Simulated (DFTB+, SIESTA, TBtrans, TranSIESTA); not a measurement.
# Green-function transport: C4 chain between two Al chains (relaxed at zero bias, lead layers held), part 4 of 5

Which level of theory is enough for the transmission of C4 chain between two Al chains (relaxed at zero bias, lead layers held)? The current runs along the third cell vector; the first and last atoms are layers of the leads.

SIESTA 5.4.2, TranSIESTA 5.4.2, TBtrans 5.4.2, DFTB+ 25.1 and DFTB+ 25.1, with a numpy script; PBE, numerical atomic orbitals (DZP), PseudoDojo norm-conserving files converted to PSML; other levels are named step by step (the session's first sound run).

So far, transmission at the Fermi level: step 5 (T(E) at 0 V, case PBE, DZP) 1.41. Also open channels of the lead: step 5 2.00.

### 7. Transmission and current under bias, bias 0.25 V

This step: PBE, numerical atomic orbitals (DZP), PseudoDojo norm-conserving files converted to PSML; open system by non-equilibrium Green functions (TBtrans 5.4.2).

The transmission is formed anew from the Hamiltonian under bias, and the current is its integral weighted by the difference of the leads' Fermi functions.

Contents of TBT.fdf:

```
TS.Voltage 0.25 eV
%block TBT.k
  1 0 0 0.0
  0 1 0 0.0
  0 0 1 0.0
%endblock TBT.k
%block TBT.Contour.line
  from -2.0125 eV to 2.0125 eV
  delta 0.025 eV
  method mid-rule
%endblock TBT.Contour.line
TBT.T.Bulk true
TBT.DOS.Gf true
TBT.T.Eig 3
TBT.Elecs.Eta 0.0001 eV
TBT.DOS.A true
TBT.Current.Orb true
%include DEV.fdf
```

The run is started by

```bash
$ OMP_NUM_THREADS=1 mpirun -n 2 tbtrans TBT.fdf > dzp.tbt0.25.out
```

The program printed:

```text
[set-up: chosen lines alone; mixer, timer, moment and ruler lines and repeats of a warning are left out throughout]
                           *  WELCOME TO TBtrans  *
reinit: Reading from file TBT.fdf
reinit: System Label: DEV
tbt: Number of transport k-points = 1
tbt: Electronic temperature (reference)             =  300.0000 K
tbt: Voltage                                        =    0.2500 Volts
tbt:           >> Electrodes <<
tbt: >> Left
tbt:   Chemical shift                               =    0.125000 eV
tbt:   Electronic temperature                       =  300.000000 K
tbt:   Electrode self-energy imaginary Eta          =  0.1000E-03 eV
tbt: >> Right
tbt:   Chemical shift                               =   -0.125000 eV
tbt:   Electronic temperature                       =  300.000000 K
tbt:   Electrode self-energy imaginary Eta          =  0.1000E-03 eV
ts:              >> TBtrans contour <<
 Left principal cell is perfect!
 Right principal cell is perfect!
Region (8): [A]-device
  [ 5 -- 12 ]
  [ 1 -- 4 ]
  [ 5 -- 8 ]
  [ 13 -- 16 ]
  [ 9 -- 12 ]
Region (2): [TRI] device region
tbt: [memory] sum of electrode and sparse: 946.859 kB
tbt: Estimated file size of DEV.TBT.nc: 5.513 MB
[...]
Currents (ensure entire Fermi function window):
Left -> Right, V [V] / I [A]: 0.250000     V / 0.138644E-04 A
Left -> Right, V [V] / P [W]: 0.250000     V / -.172622E-05 W
```

Elapsed: 1.8 s, on 2 MPI ranks of AMD EPYC 7R13 (Zen 3), shared host; peak memory 0.18 GiB.

This step gave:

| Property | Result |
| --- | --- |
| transmission at the Fermi level | 1.419 |
| current | 2.77e-5 A, both spins |

One spin; bias 0.25 V; set to 0 where a lead has no channel. The transmission by energy, zero at the mean Fermi level:

| energy (eV) | transmission |
| --- | --- |
| -2.000 | 3.8e-4 |
| -1.900 | 3.4e-4 |
| -1.800 | 2.9e-4 |
| -1.700 | 2.4e-4 |
| -1.600 | 1.9e-4 |
| -1.500 | 1.3e-4 |
| -1.400 | 2.4e-5 |
| -1.300 | 0 |
| -1.200 | 0 |
| -1.100 | 0 |
| -1.000 | 0 |
| -0.900 | 0 |
| -0.800 | 0 |
| -0.700 | 0 |
| -0.600 | 0 |
| -0.500 | 0 |
| -0.400 | 0 |
| -0.300 | 0 |
| -0.200 | 1.51 |
| -0.100 | 1.43 |
| 0.000 | 1.42 |
| 0.100 | 1.45 |
| 0.200 | 1.49 |
| 0.300 | 1.55 |
| 0.400 | 1.61 |
| 0.500 | 1.68 |
| 0.600 | 1.74 |
| 0.700 | 1.81 |
| 0.800 | 1.87 |
| 0.900 | 1.92 |
| 1.000 | 1.96 |
| 1.100 | 1.98 |
| 1.200 | 2.00 |
| 1.275 | 2.00 |
| 1.300 | 2.00 |
| 1.400 | 1.99 |
| 1.500 | 1.97 |
| 1.600 | 1.94 |
| 1.700 | 1.91 |
| 1.800 | 1.87 |
| 1.900 | 1.82 |
| 2.000 | 1.78 |

The current is 27.7 μA for both spins, so I/V is 1.43 G0. TBtrans prints one spin, half of that. By hand: Landauer's sum over the window from -0.125 to 0.125 eV: T at five even points is 1.44, 1.42, 1.42, 1.43, 1.46, Simpson's rule gives a mean of 1.43, and I ≈ 77.48 µS × 1.43 × 0.25 V = 27.7 μA, with sharp Fermi edges.

### 8. Self-consistent junction under bias, bias 0.5 V

This step: PBE, numerical atomic orbitals (DZP), PseudoDojo norm-conserving files converted to PSML; open system by non-equilibrium Green functions (TranSIESTA 5.4.2).

The bias moves on to 0.5 V from the last converged density.

Contents of DEV.fdf:

```
SystemLabel DEV
NumberOfAtoms 16
NumberOfSpecies 2
%block ChemicalSpeciesLabel
  1 13 Al
  2 6 C
%endblock ChemicalSpeciesLabel
LatticeConstant 1.0 Ang
%block LatticeVectors
  9.000000 0.000000 0.000000
  0.000000 9.000000 0.000000
  0.000000 0.000000 33.710800
%endblock LatticeVectors
AtomicCoordinatesFormat Ang
%block AtomicCoordinatesAndAtomicSpecies
  4.500000 4.500000 1.200000 1
  4.500000 4.500000 3.600000 1
  4.500000 4.500000 6.000000 1
  4.500000 4.500000 8.400000 1
  4.500000 4.500000 10.742085 1
  4.500000 4.500000 13.093338 1
  4.500000 4.500000 14.914153 2
  4.500000 4.500000 16.184225 2
  4.500000 4.500000 17.526602 2
  4.500000 4.500000 18.796618 2
  4.500000 4.500000 20.617467 1
  4.500000 4.500000 22.968715 1
  4.500000 4.500000 25.310800 1
  4.500000 4.500000 27.710800 1
  4.500000 4.500000 30.110800 1
  4.500000 4.500000 32.510800 1
%endblock AtomicCoordinatesAndAtomicSpecies
XC.Functional GGA
XC.Authors PBE
PAO.BasisSize DZP
PAO.EnergyShift 0.01 Ry
PAO.SplitNorm 0.15
Mesh.Cutoff 250 Ry
ElectronicTemperature 300 K
Spin non-polarized
MaxSCFIterations 120
SCF.MustConverge true
SCF.DM.Tolerance 0.002
SCF.H.Tolerance 0.03 eV
TS.SCF.DM.Tolerance 0.0001
TS.SCF.H.Tolerance 3.675e-04 Ry
SCF.Mixer.Method Pulay
SCF.Mixer.Weight 0.1
SCF.Mixer.History 4
WriteMullikenPop 1
%block kgrid.MonkhorstPack
  1 0 0 0.0
  0 1 0 0.0
  0 0 5 0.0
%endblock kgrid.MonkhorstPack
%block TS.Elecs
  Left
  Right
%endblock TS.Elecs
%block TS.Elec.Left
  HS ELEC.TSHS
  DM-init bulk
  chemical-potential Left
  semi-inf-direction -A3
  electrode-position 1
  bulk true
  Eta 0.0001 eV
  Out-of-core true
  tbt.Out-of-core false
%endblock TS.Elec.Left
%block TS.Elec.Right
  HS ELEC.TSHS
  DM-init bulk
  chemical-potential Right
  semi-inf-direction +A3
  electrode-position end -1
  bulk true
  Eta 0.0001 eV
  Out-of-core true
  tbt.Out-of-core false
%endblock TS.Elec.Right
%block TS.ChemPots
  Left
  Right
%endblock TS.ChemPots
%block TS.ChemPot.Left
  mu V/2
  contour.eq
    begin
      C-Left
      T-Left
    end
%endblock TS.ChemPot.Left
%block TS.Contour.C-Left
  part circle
  from -30.0 eV + V/2 to -10 kT + V/2
  points 25
  method g-legendre
%endblock TS.Contour.C-Left
%block TS.Contour.T-Left
  part tail
  from prev to inf
  points 10
  method g-fermi
%endblock TS.Contour.T-Left
%block TS.ChemPot.Right
  mu -V/2
  contour.eq
    begin
      C-Right
      T-Right
    end
%endblock TS.ChemPot.Right
%block TS.Contour.C-Right
  part circle
  from -30.0 eV - V/2 to -10 kT - V/2
  points 25
  method g-legendre
%endblock TS.Contour.C-Right
%block TS.Contour.T-Right
  part tail
  from prev to inf
  points 10
  method g-fermi
%endblock TS.Contour.T-Right
TS.Elecs.Neglect.Principal true
TS.Contours.Eq.Pole 2.5 eV
%block TS.Contours.nEq
  neq
%endblock TS.Contours.nEq
%block TS.Contour.nEq.neq
  part line
  from -|V|/2 - 5 kT to |V|/2 + 5 kT
  delta 0.02 eV
  method mid-rule
%endblock TS.Contour.nEq.neq
SaveElectrostaticPotential true
DM.UseSaveDM true
SolutionMethod transiesta
TS.Voltage 0.5 eV
TS.SCF.dQ.Converge false
TS.Contours.nEq.Eta 0.005 eV
```

The run is started by

```bash
$ OMP_NUM_THREADS=1 mpirun -n 2 siesta DEV.fdf > dzp.scf0.5.out
```

The program printed:

```text
[...]
initatomlists: Number of atoms, orbitals, and projectors:     16   208   248
siesta: k-grid: Number of k-points = 3
ts: Voltage                                         =    0.5000 Volts
Attempting to read DM, EDM from TSDE file... Succeeded...
InitMesh: MESH = 90 x 90 x 324 = 2624400
[...]
iscf     Eharris(eV)        E_KS(eV)     FreeEng(eV)     dDmax    Ef(eV) dHmax(eV)
[...]
ts-scf:   21    -1626.510212    -1626.507976    -1626.507976  0.000562 -4.013620  0.004608
ts-q:    26.804    10.712     1.104    10.712     1.350 -0.305E-01
[...]
ts-q:    26.804    10.712     1.104    10.712     1.350 -0.299E-01
ts-scf:   24    -1626.506172    -1626.506277    -1626.506277  0.000054 -4.013620  0.002384
[...]
SCF Convergence by DM+H criterion
max |DM_out - DM_in|         :     0.0000538803
max |H_out - H_in|      (eV) :     0.0023840539
     Q(TS) - Q(dev)          :    -0.0298787456
SCF cycle converged after 24 iterations
Total charge                  [Q]  :     51.97012
Excess charge                [dQ]  : -2.98787E-02
siesta:         Total =   -1380.516810
siesta:         Fermi =      -4.013620
dhscf: Vacuum level (max, mean) =    0.157862   -0.116648 eV
Job completed
```

Elapsed: 51 s, on 2 MPI ranks; peak memory 0.83 GiB.

Numbers from this step:

```yaml
excess_charge_of_the_open_region: -0.0299 e
```

Electrostatic, mean over the points within 1.5 Å of the atoms' projections. The potential energy less that at 0 V, bias 0.5 V by z:

| z (Å) | potential energy less that at 0 V, bias 0.5 V (eV) |
| --- | --- |
| 0 | 0.250 |
| 1 | 0.228 |
| 2 | 0.204 |
| 3 | 0.176 |
| 4 | 0.147 |
| 5 | 0.120 |
| 6 | 0.103 |
| 7 | 0.120 |
| 8 | 0.188 |
| 9 | 0.124 |
| 10 | -0.211 |
| 11 | -0.350 |
| 12 | -0.109 |
| 13 | 0.0469 |
| 14 | 0.0157 |
| 15 | -0.0590 |
| 16 | -0.0352 |
| 17 | -0.0608 |
| 18 | -0.0903 |
| 19 | -0.0736 |
| 20 | -0.138 |
| 21 | -0.239 |
| 22 | -0.240 |
| 23 | -0.244 |
| 24 | -0.242 |
| 25 | -0.250 |
| 26 | -0.238 |
| 27 | -0.212 |
| 28 | -0.199 |
| 29 | -0.197 |
| 30 | -0.201 |
| 31 | -0.209 |
| 32 | -0.222 |
| 33 | -0.238 |

The open region is not held to a fixed charge; it ends 0.030 electron under neutrality, which is small. The potential overshoots the leads' levels inside the junction.

### 9. Transmission and current under bias, bias 0.5 V

This step: PBE, numerical atomic orbitals (DZP), PseudoDojo norm-conserving files converted to PSML; open system by non-equilibrium Green functions (TBtrans 5.4.2).

TBT.fdf: that of step 7 with these lines changed.

```diff
@@ -1,2 +1,2 @@
-TS.Voltage 0.25 eV
+TS.Voltage 0.5 eV
 %block TBT.k
```

The run is started by

```bash
$ OMP_NUM_THREADS=1 mpirun -n 2 tbtrans TBT.fdf > dzp.tbt0.5.out
```

The program printed:

```text
[set-up: chosen lines alone; mixer, timer, moment and ruler lines and repeats of a warning are left out throughout]
                           *  WELCOME TO TBtrans  *
reinit: Reading from file TBT.fdf
reinit: System Label: DEV
tbt: Number of transport k-points = 1
tbt: Electronic temperature (reference)             =  300.0000 K
tbt: Voltage                                        =    0.5000 Volts
tbt:           >> Electrodes <<
tbt: >> Left
tbt:   Chemical shift                               =    0.250000 eV
tbt:   Electronic temperature                       =  300.000000 K
[...]
tbt:   Electronic temperature                       =  300.000000 K
tbt:   Electrode self-energy imaginary Eta          =  0.1000E-03 eV
ts:              >> TBtrans contour <<
 Left principal cell is perfect!
 Right principal cell is perfect!
Region (8): [A]-device
  [ 5 -- 12 ]
  [ 1 -- 4 ]
  [ 5 -- 8 ]
  [ 13 -- 16 ]
  [ 9 -- 12 ]
Region (2): [TRI] device region
tbt: [memory] sum of electrode and sparse: 946.859 kB
tbt: Estimated file size of DEV.TBT.nc: 5.513 MB
[...]
Currents (ensure entire Fermi function window):
Left -> Right, V [V] / I [A]: 0.500000     V / 0.130010E-04 A
Left -> Right, V [V] / P [W]: 0.500000     V / -.209671E-05 W
```

Wall time 1.8 s (2 MPI ranks); peak memory 0.18 GiB.

This step gave:

- transmission at the Fermi level: 0.8298
- current: 2.60e-5 A, both spins

One spin; bias 0.5 V; set to 0 where a lead has no channel. Transmission against energy, zero at the mean Fermi level:

| energy (eV) | transmission |
| --- | --- |
| -2.000 | 3.1e-4 |
| -1.800 | 2.2e-4 |
| -1.600 | 1.1e-4 |
| -1.400 | 0 |
| -1.200 | 0 |
| -1.000 | 0 |
| -0.800 | 0 |
| -0.600 | 0 |
| -0.400 | 0 |
| -0.200 | 0 |
| 0.000 | 0.830 |
| 0.200 | 1.10 |
| 0.400 | 1.38 |
| 0.600 | 1.67 |
| 0.800 | 1.88 |
| 1.000 | 1.98 |
| 1.100 | 1.99 |
| 1.200 | 1.99 |
| 1.400 | 1.94 |
| 1.600 | 1.87 |
| 1.800 | 1.81 |
| 2.000 | 1.74 |

The current is 26.0 μA for both spins, so I/V is 0.671 G0. TBtrans prints one spin, half of that. It rests on the potential of the step before, which overshoots the leads' levels, so it shares that doubt.

### 10. Current against voltage

This step: PBE, numerical atomic orbitals (DZP), PseudoDojo norm-conserving files converted to PSML; open system by non-equilibrium Green functions (SIESTA post-processed).

The currents of all voltages are gathered, beside the estimate that a fixed zero-bias T(E) would give.

Table of current through one cell, both spins by bias:

| bias (V) | self-consistent (μA) | from the zero-bias transmission (μA) |
| --- | --- | --- |
| 0.000 | 0 | 0 |
| 0.250 | 27.7 | 27.4 |
| 0.500 | 26.0 | 54.5 |

### 11. The junction at zero bias, case basis SZ

This step: PBE, numerical atomic orbitals (SZ), PseudoDojo norm-conserving files converted to PSML; open system by non-equilibrium Green functions (TranSIESTA 5.4.2).

Changed here: basis SZ. A smaller basis is cheaper as a rule and a larger one more complete; the conductance shows what that is worth. The electrode was run again at this level first.

DEV.fdf: that of step 8 with these lines changed.

```diff
@@ -34,3 +34,3 @@
 XC.Authors PBE
-PAO.BasisSize DZP
+PAO.BasisSize SZ
 PAO.EnergyShift 0.01 Ry
@@ -40,3 +40,3 @@
 Spin non-polarized
-MaxSCFIterations 120
+MaxSCFIterations 200
 SCF.MustConverge true
@@ -45,6 +45,6 @@
 TS.SCF.DM.Tolerance 0.0001
-TS.SCF.H.Tolerance 3.675e-04 Ry
+TS.SCF.H.Tolerance 2.205e-04 Ry
 SCF.Mixer.Method Pulay
 SCF.Mixer.Weight 0.1
-SCF.Mixer.History 4
+SCF.Mixer.History 10
 WriteMullikenPop 1
@@ -139,3 +139,3 @@
 SolutionMethod transiesta
-TS.Voltage 0.5 eV
+TS.Voltage 0 eV
 TS.SCF.dQ.Converge false
```

The run is started by

```bash
$ OMP_NUM_THREADS=1 mpirun -n 2 siesta DEV.fdf > szp.scf0.out
```

The program printed:

```text
[...]
initatomlists: Number of atoms, orbitals, and projectors:     16    64   248
siesta: k-grid: Number of k-points = 3
ts: Voltage                                         =    0.0000 Volts
Attempting to read DM, EDM from TSDE file... Failed...
Attempting to read DM from file... Failed...
InitMesh: MESH = 90 x 90 x 324 = 2624400
[...]
iscf     Eharris(eV)        E_KS(eV)     FreeEng(eV)     dDmax    Ef(eV) dHmax(eV)
[...]
ts-scf:   12    -1600.027251    -1600.015952    -1600.015952  0.000367 -4.596166  0.005554
[...]
ts-q:    26.759    10.860     1.226    10.860     1.226  0.711E-01
ts-scf:   15    -1600.022295    -1600.022215    -1600.022215  0.000001 -4.596166  0.000010
[...]
SCF Convergence by DM+H criterion
max |DM_out - DM_in|         :     0.0000011413
max |H_out - H_in|      (eV) :     0.0000100327
     Q(TS) - Q(dev)          :     0.0710823020
SCF cycle converged after 15 iterations
Total charge                  [Q]  :     52.07108
Excess charge                [dQ]  :  7.10823E-02
siesta:         Total =   -1370.761685
siesta:         Fermi =      -4.596166
dhscf: Vacuum level (max, mean) =    1.058629    0.257945 eV
Job completed
```

Run time: 49 s. Hardware: 2 MPI ranks; peak memory 0.68 GiB.

Numbers from this step:

```yaml
orbitals: 64
excess_charge_of_the_open_region: 0.0711 e
```

The open region is not held to a fixed charge; it ends 0.071 electron over neutrality, which can shift levels. The largest force on an atom between the electrode layers and over 3 Å from them is 3.1 eV/Å.

### 12. T(E) at 0 V, case basis SZ

This step: PBE, numerical atomic orbitals (SZ), PseudoDojo norm-conserving files converted to PSML; open system by non-equilibrium Green functions (TBtrans 5.4.2).

TBT.fdf: that of step 9 with these lines changed.

```diff
@@ -1,2 +1,2 @@
-TS.Voltage 0.5 eV
+TS.Voltage 0 eV
 %block TBT.k
```

The run is started by

```bash
$ OMP_NUM_THREADS=1 mpirun -n 2 tbtrans TBT.fdf > szp.tbt0.out
```

The program printed:

```text
[set-up: chosen lines alone; mixer, timer, moment and ruler lines and repeats of a warning are left out throughout]
                           *  WELCOME TO TBtrans  *
reinit: Reading from file TBT.fdf
reinit: System Label: DEV
tbt: Number of transport k-points = 1
tbt: Electronic temperature (reference)             =  300.0000 K
tbt: No applied bias
tbt:           >> Electrodes <<
tbt: >> Left
tbt:   Chemical shift                               =    0.000000 eV
tbt:   Electronic temperature                       =  300.000000 K
[...]
tbt:   Electronic temperature                       =  300.000000 K
tbt:   Electrode self-energy imaginary Eta          =  0.1000E-03 eV
ts:              >> TBtrans contour <<
 Left principal cell is perfect!
 Right principal cell is perfect!
Region (8): [A]-device
  [ 5 -- 12 ]
  [ 1 -- 4 ]
  [ 5 -- 8 ]
  [ 13 -- 16 ]
  [ 9 -- 12 ]
Region (2): [TRI] device region
tbt: [memory] sum of electrode and sparse: 94.594 kB
tbt: Estimated file size of DEV.TBT.nc: 602.680 kB
[...]
Currents (ensure entire Fermi function window):
Left -> Right, V [V] / I [A]:  0.00000     V /  0.00000     A
Left -> Right, V [V] / P [W]:  0.00000     V /  0.00000     W
```

Run time: 0.95 s. Hardware: 2 MPI ranks; peak memory 0.19 GiB.

One spin; set to 0 where a lead has no channel. Table of transmission by energy, zero at the Fermi level:

energy (eV), transmission and a bar:
```
   -2.000       0.00 
   -1.900       0.00 
   -1.800       0.00 
   -1.700       0.00 
   -1.600       0.00 
   -1.500       0.00 
   -1.400       0.00 
   -1.300       0.00 
   -1.200       0.00 
   -1.100       0.00 
   -1.000       0.00 
   -0.900       0.00 
   -0.800       0.00 
   -0.700       0.00 
   -0.600       0.00 
   -0.500       0.00 
   -0.400       0.19 ###
   -0.300       1.17 ##################
   -0.200       1.41 #####################
   -0.100       1.51 #######################
    0.000       1.55 #######################
    0.100       1.59 ########################
    0.200       1.62 ########################
    0.300       1.65 #########################
    0.400       1.69 #########################
    0.500       1.73 ##########################
    0.600       1.77 ###########################
    0.700       1.82 ###########################
    0.800       1.86 ############################
    0.900       1.90 ############################
    1.000       1.94 #############################
    1.100       1.96 #############################
    1.200       1.98 ##############################
    1.300       2.00 ##############################
    1.400       2.00 ##############################
    1.500       2.00 ##############################
    1.600       1.99 ##############################
    1.700       1.98 ##############################
    1.800       1.97 ##############################
    1.900       1.96 #############################
    2.000       1.95 #############################
```

The conductance is 1.55 G0, 9.8 % over that of the case PBE, DZP. The largest eigenchannels at the Fermi level pass 0.78 and 0.78.

[end of part 4 of 5]

[Logs are printed without paths, hosts, clocks, repeated set-up lines and the standing remarks that a program may print on its own settings, such as how far it seeks lower states.]

[Hosts, paths, dates, database ids (printed as entryN), source tags and the programs' standing remarks are cut or masked in the printed files.]

[The hand estimate by Mott's formula is printed only where it lies within 25 % of the full integral.]
